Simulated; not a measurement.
# Calculated records

```
Lattice dynamics of Zr2CF2 monolayer
1.0
     3.30450    0.00000    0.00000
    -1.65225    2.86178    0.00000
     0.00000    0.00000   33.20000
C Zr F
1 2 2
Direct
  0.00000 0.00000 0.30120
  0.33333 0.66667 0.33827
  0.66667 0.33333 0.26414
  0.66667 0.33333 0.37840
  0.33333 0.66667 0.22401
# method: DFT PBE, scalar-relativistic, plane waves, PAW; PAW set soft_1
# program: unnamed code
# settings of one run: cutoff 420 eV, 12×12×1 k-mesh, 6×6×1 q-mesh, Methfessel-Paxton occupations, smearing width 0.2 eV, PAW set soft 1
# cost: 5 runs, 30 min in all on 4 threads of Arm Neoverse V2, shared host (the runs of this entry)
# notes: Values taken over the cell’s volume include its vacuum. The program’s warnings: eigensolver not converged, symmetry narrowed by fft grid and vibrations at or below zero. With no gap, or one that is small against the smearing, the frequencies hang on the k mesh and the smearing, most of all near Kohn anomalies. In a sheet or slab the interpolated bending branch near Γ is rough, since the rotational sum rule isn’t imposed. A phonon run warned that its eigensolver left some bands unconverged in a pass. The starting cell was built on a prototype and not taken from a measurement. These are harmonic frequencies at zero temperature: [rest of the remark cut]
# space group after relaxation (within 0.01 Å): P-3m1
# area per atom: 1.89 Å²
# electronic character: no gap on this mesh
# highest optical mode at the zone centre (no LO-TO term): 626 cm⁻¹
# lowest optical zone-centre mode: 162 cm⁻¹
# lowest mode on the q mesh (acoustic modes at Γ apart): 45.2 cm⁻¹
# highest frequency on the path or at a solved wavevector: 631 cm⁻¹
# imaginary modes on the 6×6×1 q mesh: none
```

[Logs are printed without paths, hosts, clocks, repeated set-up lines and the standing remarks that a program may print on its own settings, such as how far it seeks lower states.]

[Hosts, paths, dates, database ids (printed as entryN), source tags and the programs' standing remarks are cut or masked in the printed files.]
